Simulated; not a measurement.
# Cl-terminated Sn(111) slab, 1 bilayer: phonon inputs changed

Which inputs matter for the phonons of Cl-terminated Sn(111) slab, 1 bilayer, and which break the run?

Calculated with an electronic-structure code; DFT PBEsol, scalar-relativistic, plane waves, PAW; PAW set soft_1.

## Step 1: Starting point

The cell holds 4 atoms: 2 Cl and 2 Sn. Its edges and angles: a = 4.831 Å, b = 4.831 Å, c = 35.154 Å, α = 90.0°, β = 90.0°, γ = 120.0°. Vacuum lies along c.

## Step 2: Modes at Γ

The cell comes from relaxations at this level that are not shown. The zone centre comes first: it holds the modes that light can see, as far as symmetry allows. No field response is asked, since the mesh shows no gap.

input.yaml

```yaml
crystal:
  lattice:
    - [4.8312832055, 0.0, 0.0]
    - [-2.4156416027, 4.1840139888, 0.0]
    - [0.0, 0.0, 35.153521618]
  atoms:
    - { symbol: Cl, position: [0.0, 0.0, 0.189172398] }
    - { symbol: Cl, position: [0.3333333333, 0.6666666667, 0.3421186119] }
    - { symbol: Sn, position: [0.0, 0.0, 0.2560806186] }
    - { symbol: Sn, position: [0.3333333333, 0.6666666667, 0.2752103912] }
  periodic: [true, true, false]
kpoints:
  mp_grid: { grid: [12, 12, 1] }
hamiltonian:
  xc: pbesol
  pseudopotentials: { kind: paw, paw: { folder: soft_1 }, xc_functional: pbe }
scf:
  occupations: { method: methfessel_paxton, width: 0.2 }
output:
  eigenvalues: true
phonons:
  method: dfpt
```

On the command line:

```bash
dft run input.yaml --threads 4 --pin off --max-ram 16384MiB --backend cpu --events-out ev --progress --plain --runs-dir out
```

Numbers of over 12 decimals in the logs are rounded to 6 here.

What it wrote:

```text
Warning: crystal.symmetry: narrowed to the stabiliser of the run's FFT grids — unitary ops 12 → 6. A phonons.method: dfpt run fills in the rows of the dynamical matrix that it does not solve by its symmetry operations, which is exact only for operations that map its FFT grids onto themselves: filled in by any other, the frequencies could depend on the order in which like atoms are typed, or, by more than the grids' own error, on where the crystal sits among the grids' points. Excluded: 6 operations. The run can therefore solve more perturbations, solve them on more k-points, or both, and cost more. [rest of the remark cut]
Engine: dft, x86_64-unknown-linux-gnu
Pseudopotentials: kind: paw
Pseudopotential: Cl, paw, valence charge 7, recommended cutoff 420 eV (normal), soft_1/Cl.paw
Pseudopotential: Sn, paw, valence charge 14, recommended cutoff 420 eV (normal), soft_1/Sn.paw
Functional definition: PBEsol
  exchange = pbesol_x
  correlation = pbesol_c
Crystal: 4 atoms, lattice volume = 710.599 Å³
Basis set: ecut = 420 eV, 13713 PW (Γ), exchange–correlation on 72×72×480 points (8 copies of the dense FFT grid, shifted against one another)
Bands: 26, of which v1, the nominal top of the filled ones, is band 21 counted from 1 (20 counted from 0)
Symmetry: 12 space group operations
k-points: 43 of 144 (irreducible under 2 space group operations, time reversal used)
Non-local potential: Cl, projectors of the file, l = 0: 2, l = 1: 2, l = 2: 1
Non-local potential: Sn, projectors of the file, l = 0: 2, l = 1: 2, l = 2: 2, l = 3: 1
PAW form: soft (Blöchl's): semilocal exchange-correlation on the pseudo side does not see the compensation charge
PAW frozen core: Cl, regenerated for the run's functional, and the local potential with it (the file was generated under x = pbe(κ = 0.804, μ = 0.219515), c = pbe(β = 0.066725))
PAW frozen core: Sn, regenerated for the run's functional, and the local potential with it (the file was generated under x = pbe(κ = 0.804, μ = 0.219515), c = pbe(β = 0.066725))
PAW one-centre angular grid: Cl, 110 points (default); XC on 64 Gauss nodes
PAW one-centre angular grid: Sn, 590 points (default); XC on 64 Gauss nodes
Initial density: superposition of atomic densities (neutral atoms: chi_scale 0, normalization atom)
Initial wavefunctions: pseudopotential atomic-orbital guess
Functional: x = pbesol(κ = 0.804, μ = 0.123457), c = pbesol(β = 0.046)
SCF iter   1: F=—  HF=-14023.983473 eV  |F-HF|=—  |Δ(HF+E_count)|=         —  Δρ=1.18e-2  dr2=2.05e0  ethr=3.10e-3  ⟨swp⟩=11.3  Hψ=7829  notcnv=0
preconditioner: auto → LDOS  [insulator: Δε(μ)=0.724 eV  Ē_g=7.781 eV  σ=0.200 eV  W_gap=0.60  n_scr=72 (ndim 8)  ℏωp=5.9 eV  f_vac=0.768  D(μ)=0.26/eV (n_scr^D=2)  ε∞_Penn≈1.6  β→1.0]
SCF iter   2: F=—  HF=-14024.748526 eV  |F-HF|=—  |Δ(HF+E_count)|=   7.65e-1  S|Δr|=    0.00e0  Δρ=1.71e-2  dr2=6.07e0  ethr=3.10e-3  ⟨swp⟩=6.2  Hψ=3699  notcnv=0  defer=40  recentre
SCF iter   3: F=—  HF=-14023.476830 eV  |F-HF|=—  |Δ(HF+E_count)|=    1.27e0  S|Δr|=    0.00e0  Δρ=4.02e-3  dr2=2.67e-1  ethr=3.10e-3  ⟨swp⟩=5.1  Hψ=3404  notcnv=0  defer=16
SCF iter   4: F=—  HF=-14023.418247 eV  |F-HF|=—  |Δ(HF+E_count)|=   5.86e-2  S|Δr|=    0.00e0  Δρ=6.79e-4  dr2=5.35e-3  ethr=6.35e-4  ⟨swp⟩=2.4  Hψ=1939  notcnv=0  defer=34
SCF iter   5: F=—  HF=-14023.416153 eV  |F-HF|=—  |Δ(HF+E_count)|=   2.09e-3  S|Δr|=    0.00e0  Δρ=1.27e-4  dr2=1.75e-4  ethr=1.27e-5  ⟨swp⟩=3.7  Hψ=2614  notcnv=0  defer=34
SCF iter   6: F=—  HF=-14023.416171 eV  |F-HF|=—  |Δ(HF+E_count)|=   1.84e-5  S|Δr|=    0.00e0  Δρ=4.30e-5  dr2=8.61e-6  ethr=4.18e-7  ⟨swp⟩=3.5  Hψ=2516  notcnv=0  defer=34
SCF iter   7: F=—  HF=-14023.416188 eV  |F-HF|=—  |Δ(HF+E_count)|=   1.67e-5  S|Δr|=    0.00e0  Δρ=6.92e-6  dr2=7.33e-7  ethr=2.05e-8  ⟨swp⟩=3.3  Hψ=2421  notcnv=0  defer=34
SCF iter   8: F=—  HF=-14023.416163 eV  |F-HF|=—  |Δ(HF+E_count)|=   2.46e-5  S|Δr|=    0.00e0  Δρ=1.72e-6  dr2=1.01e-8  ethr=1.74e-9  ⟨swp⟩=3.7  Hψ=2495  notcnv=0  defer=37
SCF iter   9: F=—  HF=-14023.416164 eV  |F-HF|=—  |Δ(HF+E_count)|=   1.42e-7  S|Δr|=    0.00e0  Δρ=2.53e-7  dr2=2.43e-10  ethr=2.40e-11  ⟨swp⟩=3.2  Hψ=2454  notcnv=0  defer=37
SCF iter  10: F=—  HF=-14023.416164 eV  |F-HF|=—  |Δ(HF+E_count)|=   6.14e-9  S|Δr|=    0.00e0  Δρ=5.46e-8  dr2=1.97e-11  ethr=1.00e-12  ⟨swp⟩=3.5  Hψ=2480  notcnv=0  defer=37
SCF iter  11: F=-14023.416164 eV  HF=-14023.416164 eV  |F-HF|=2.98e-10  |Δ(HF+E_count)|=  1.06e-10  S|Δr|=    0.00e0  Δρ=1.35e-8  dr2=1.06e-12  ethr=1.00e-12  ⟨swp⟩=25.1  Hψ=9221  notcnv=0
SCF 1 converged in 11 iterations: F = -14023.416164 eV  dr2 = 1.06e-12
  greatest PAW one-centre occupation: 0.991 electrons in one spin orbital (limit 2), on the Sn atom at site 3 (counted from 0), in its partial waves of l = 2
DFPT response loops at Γ: preconditioner auto → none (partly filled bands, converged f_vac=0.773); β = 0.50; Broyden in place of MSR1
SCF converged after 11 iterations
Stability not checked: this state was not tested for a lower state beside it, because cold or Methfessel-Paxton smearing, or corrected tetrahedra, fill the levels in a way that the test cannot read (fill_not_monotonic; see scf.lower_state_search)
Free energy (F): -14023.416164 eV
Harris-Foulkes:  -14023.416164 eV  (|F-HF|=2.98e-10)
Internal energy: -14023.416702 eV  (E = F + TS)
E sigma→0 (E₀):  -14023.416298 eV
Entropy (-TS):   0.000539 eV (0.135 meV/atom)
Fermi energy:    -6.323340 eV
Step filling:    the computed levels leave a gap of 0.0000 eV = 0.0 smearing widths at the electron count; against every level under it full and every level over it empty, smearing changes F+E_penalty+E_count by -0.153 meV and its σ→0 estimate by -0.287 meV
--- Per-component energies (eV) ---
  E_band       = -810.378513
  E_kinetic    = 639.449170
  E_local      = -58175.540202  (includes V_loc(G=0)·N_el)
  E_nonlocal   = 357.492019
  E_hartree    = 28706.265387
  E_xc         = -459.731165
  E_vxc        = -389.488951  (∫ρ·V_xc dr)
  E_paw        = -9875.903578  (= ΣΔE_a)
  E_vpaw       = -654.822143  (= ΣTr[D̂ρ^β])
  E_aug_tail   = 0.000794  (compensation charges beyond the density's cutoff)
  E_ewald      = 24783.824328
  E_core_change = 0.726543  (= ΣΔE_core)
  E_smearing   = 0.000539  (= −TS)
  E_closure    = -0.000000  (closes the sum)
  Σ components = -14023.416164   (vs F -14023.416164, Δ=0.00e0)
--- Band table (eV; the first three rows and the last of 43) ---
  k-point 0: bands = [... 17 lower, -8.5237, -8.5237, -6.7843, -6.3507, -6.3507, -4.4376, -3.1033, -3.1033, ... 1 higher]
  k-point 1: bands = [... 17 lower, -8.5358, -8.5261, -7.3326, -6.4355, -5.7326, -4.3878, -3.1315, -2.9048, ... 1 higher]
  k-point 2: bands = [... 17 lower, -8.5680, -8.5340, -7.8363, -6.6298, -5.1376, -4.2488, -2.9752, -2.3806, ... 1 higher]
  k-point 42: bands = [... 17 lower, -8.6950, -8.5593, -8.3995, -7.5683, -3.4552, -3.1433, -2.5142, -1.9425, ... 1 higher]
--- Phonons (Γ-DFPT): 8 representative perturbations + reference, on 43 of 144 k-points (Σ response iterations 41) ---
  ASR residual: 3.672e-5 → 0.000e0 eV/Å²; symmetrization residual: 9.814e-6 eV/Å²
  The last average, over the group as it would stand without the narrowing to the FFT grids, took up to 2.991e-6 eV/Å² of the zone centre's force constants
  ASR residual per site (eV/Å²): 3.62e-5 3.67e-5 6.23e-6 1.26e-5
  Γ frequencies (cm⁻¹): 0.00 0.00 0.00 30.56 30.56 54.61 54.61 100.61 180.76 180.76 357.35 370.05
  non-analytic LO–TO correction: not included (Born effective charges unavailable; polar crystals: no LO–TO splitting at Γ)
```

Wall time 1.9 min (4 threads of Intel Xeon 6975P-C (Granite Rapids), shared host); peak memory 3.1 GiB; 7.1 min of CPU time.

This step gave:

```yaml
gap_on_the_k_mesh: 0 eV
sum_rule_residual_before_enforcement: 3.67e-5 eV/Å²
point_group: -3m
area_per_atom: 5.054 Å²
highest_optical_mode_at_the_zone_centre_no_lo_to_term: 370.1 cm⁻¹
lowest_optical_zone_centre_mode: 30.56 cm⁻¹
```

Patterns of degenerate modes are one choice out of their space. The modes at Γ (shares of kinetic energy by element, %):

```csv
mode,frequency (cm⁻¹),symmetry,Cl %,Sn %
1,0.0,acoustic,23,77
2,0.0,acoustic,23,77
3,0.0,acoustic,23,77
4,30.6,Eu,77,23
5,30.6,Eu,77,23
6,54.6,Eg,99,1
7,54.6,Eg,99,1
8,100.6,A1g,22,78
9,180.8,Eg,1,99
10,180.8,Eg,1,99
11,357.4,A1g,78,22
12,370.1,A2u,77,23
```

Displacements in mode 5 (30.6 cm⁻¹), the largest set to 1:
```
Cl1  1.00 -0.01  0.00
Cl2  1.00 -0.01  0.00
Sn3 -0.30  0.00  0.00
Sn4 -0.30  0.00  0.00
```

Displacements in mode 12 (370.1 cm⁻¹), the largest set to 1:
```
Cl1  0.00  0.00  1.00
Cl2  0.00  0.00  1.00
Sn3  0.00  0.00 -0.30
Sn4  0.00  0.00 -0.30
```

Before it was imposed, the acoustic sum rule was missed by 3.7e-5 eV/Å². Small misses are needed for a sound result but don't prove that mesh and cutoff are converged. The lowest optical mode is real, 30.6 cm⁻¹.

## Step 3: The dispersion

Stability and thermal properties need the whole zone. Linear response on a 3×3×1 q mesh gives force constants as far as a supercell of that size would.

input.yaml, as its differences from that of step 2:

```diff
@@ -22 +22,11 @@
   method: dfpt
+  qmesh: [3, 3, 1]
+  temperatures: { t_max: 1000, t_step: 50 }
+  qpath:
+    path:
+      - [0.0, 0.0, 0.0]
+      - [0.5, 0.0, 0.0]
+      - [0.33333333, 0.33333333, 0.0]
+      - [0.0, 0.0, 0.0]
+    npoints: 10
+  dielectric: false
```

What it wrote:

```text
[...]
Crystal: 4 atoms, lattice volume = 710.599 Å³
Basis set: ecut = 420 eV, 13713 PW (Γ), exchange–correlation on 72×72×480 points (8 copies of the dense FFT grid, shifted against one another)
Bands: 26, of which v1, the nominal top of the filled ones, is band 21 counted from 1 (20 counted from 0)
Symmetry: 12 space group operations
k-points: 19 of 144 (irreducible under 6 space group operations, time reversal used)
[...]
SCF iter   1: F=—  HF=-14023.983041 eV  |F-HF|=—  |Δ(HF+E_count)|=         —  Δρ=1.18e-2  dr2=2.05e0  ethr=3.10e-3  ⟨swp⟩=11.1  Hψ=3417  notcnv=0
[...]
SCF iter  11: F=-14023.416164 eV  HF=-14023.416164 eV  |F-HF|=1.71e-10  |Δ(HF+E_count)|=  6.91e-11  S|Δr|=    0.00e0  Δρ=1.11e-8  dr2=8.47e-13  ethr=1.00e-12  ⟨swp⟩=25.0  Hψ=4148  notcnv=0
SCF 1 converged in 11 iterations: F = -14023.416164 eV  dr2 = 8.47e-13
[...]
NSCF: frozen V_eff on 19 k-points
WARN: eigensolver did not converge in 4 slots of this pass, the one above among them; of largest residual over every band (k=2): 1 band(s) unlocked (lowest unlocked band 25, counted from 0; max residual 1.76e-3 eV among the unlocked bands, 1.76e-3 eV over every band); of lowest unlocked band (k=0): band 25
[...]
DFPT response loops at q = (0, 0, 0) (fractional): preconditioner auto → none (partly filled bands, converged f_vac=0.773); β = 0.50; Broyden in place of MSR1
[...]
SCF converged after 11 iterations
[...]
Free energy (F): -14023.416164 eV
[...]
Internal energy: -14023.416702 eV  (E = F + TS)
E sigma→0 (E₀):  -14023.416298 eV
Entropy (-TS):   0.000539 eV (0.135 meV/atom)
Fermi energy:    -6.323339 eV
[...]
--- Band table (eV; the first three rows and the last of 19) ---
  k-point 0: bands = [... 17 lower, -8.5237, -8.5237, -6.7843, -6.3507, -6.3507, -4.4376, -3.1033, -3.1033, ... 1 higher]
  k-point 1: bands = [... 17 lower, -8.5358, -8.5261, -7.3326, -6.4355, -5.7326, -4.3878, -3.1315, -2.9048, ... 1 higher]
  k-point 2: bands = [... 17 lower, -8.5680, -8.5340, -7.8362, -6.6298, -5.1376, -4.2488, -2.9752, -2.3806, ... 1 higher]
  k-point 18: bands = [... 17 lower, -8.7418, -8.4892, -8.4892, -7.7271, -2.8911, -2.8911, -1.9846, -1.9846, ... 1 higher]
--- Phonons (Γ-DFPT): 8 representative perturbations + reference (Σ response iterations 41) ---
  ASR residual: 2.011e-5 → 0.000e0 eV/Å²; symmetrization residual: 1.469e-5 eV/Å²
[...]
ASR residual per site (eV/Å²): 2.01e-5 1.85e-5 1.42e-5 1.88e-5
[...]
--- Phonons (arbitrary-q DFPT): 3 irreducible q on the 3×3×1 mesh ---
  q = [0.0000, 0.0000, 0.0000] (star 1, of the zone-centre solve; hermiticity 2.00e-6, symmetrization 4.78e-11, taken by the last average 3.39e-7): -0.00 -0.00 -0.00 30.56 30.56 54.61 54.61 100.61 180.76 180.76 357.35 370.05
  q = [0.0000, 0.3333, 0.0000] (star 6, 12 solved perturbations on 78 of 144 k-point pairs; hermiticity 2.45e-6, symmetrization 3.47e-9, taken by the last average 3.95e-7): 8.07 19.96 22.66 34.35 56.46 66.20 88.12 105.21 170.90 183.40 345.12 350.40
  q = [0.3333, 0.3333, 0.0000] (star 2, 8 solved perturbations in 436 linear systems a pass and spin channel, the states on 78 of 144 k-point pairs; hermiticity 2.73e-6, symmetrization 9.73e-8, taken by the last average 4.70e-7): 11.85 11.85 27.84 47.08 60.85 76.16 76.16 133.34 133.34 185.04 343.67 343.67
  sum rule: each row above includes the acoustic sum rule's correction from the zone centre's row sums; it moved no ω² by more than (0.39 cm⁻¹)²
  mesh force constants: q→R imaginary residual 1.86e-16; ASR residual 2.011e-5 → 0.000e0 eV/Å²; symmetrization residual 8.882e-15 eV/Å²
  interpolated dispersion: 31 rows × 12 modes
  density of states and harmonic sums: on the 15×15×1 q-mesh, interpolated from the force constants of a 3×3×1 supercell (no non-analytic term)
  largest difference from the sums on the solved wave vectors: F 1.16e-1 eV, S 1.44e-4 and C_V 2.76e-5 eV/K
  zero-point energy: 0.089560 eV/cell   skipped modes (ω ≤ 0): 3   left out of the sums: 1.11e-3 of the cell's modes: C_V's classical limit lies that fraction below 3 k_B per atom; for a crystal, a wire or a layer, F and S can be off by more, and a phonons.interpolated_qmesh denser along its periods is the remedy for the sampling
```

Run time: 7.1 min. Hardware: 4 threads; peak memory 4 GiB.

Numbers from this step:

```
sum-rule residual before enforcement                       : 2.01e-5 eV/Å²
lowest frequency on the path                               : 0 cm⁻¹
highest frequency on the path or at a solved wavevector    : 370.1 cm⁻¹
mean frequency                                             : 120.5 cm⁻¹
lowest mode on the q mesh (acoustic modes at Γ apart)      : 8.07 cm⁻¹
zero-point energy per atom                                 : 22.39 meV
heat capacity at 300 K                                     : 23.72 J/(mol atoms K)
vibrational entropy at 300 K                               : 52.72 J/(mol atoms K)
edges of the widest gap between branches, on path and mesh : 185, 342.3 cm⁻¹
```

Frequencies (cm⁻¹) solved at each irreducible wavevector; negative means imaginary. Frequencies by wavevector, by row:

```csv
q in reciprocal lattice units,star,mode 1,mode 2,mode 3,mode 4,mode 10,mode 11,mode 12
0 0 0,1,0,0,0,30.6,180.8,357.4,370.1
0 0.3333 0,6,8.1,20,22.7,34.4,183.4,345.1,350.4
0.3333 0.3333 0,2,11.8,11.8,27.8,47.1,185,343.7,343.7
```

Symmetry leaves 3 wavevectors to solve. The lowest mode among them, the acoustic zeros apart, lies at q = (0, 0.333, 0) and is real, 8.1 cm⁻¹.

## Step 4: Test: a path without a q mesh

The change under test: a path without a q mesh. Against the base run the input also has a cap on SCF iterations.

This step: DFT PBEsol, scalar-relativistic, plane waves, PAW.

input.yaml, the sections that differ from step 3:

```yaml
scf:
  occupations: { method: methfessel_paxton, width: 0.2 }
  max_iter: 60
phonons:
  method: dfpt
  qpath: { path: [[0, 0, 0], [0.5, 0, 0]], npoints: 10 }
# crystal, kpoints, hamiltonian, output: as in step 3
```

What it wrote:

```text
Error: invalid value for `phonons.qpath`: set with method: dfpt but no qmesh — the dispersion is interpolated from the force constants that qmesh's solves give; without qmesh the run has at most the zone centre's force constants, and it interpolates nothing from them; set qmesh ([4, 4, 4], say), the mesh of wave vectors that is solved, alongside qpath
```

Wall time 0.02 s (4 threads); peak memory 0.047 GiB.

The program refused the input before any cycle.

The program's message: “Error: invalid value for `phonons.qpath`: set with method: dfpt but no qmesh — the dispersion is interpolated from the force constants that qmesh's solves give; without qmesh the run has at most the z …”

The fault put into the input: a path without a q mesh.

(Continued in part 2 of 2.)

[Logs are printed without paths, hosts, clocks, repeated set-up lines and the standing remarks that a program may print on its own settings, such as how far it seeks lower states.]

[Hosts, paths, dates, database ids (printed as entryN), source tags and the programs' standing remarks are cut or masked in the printed files.]
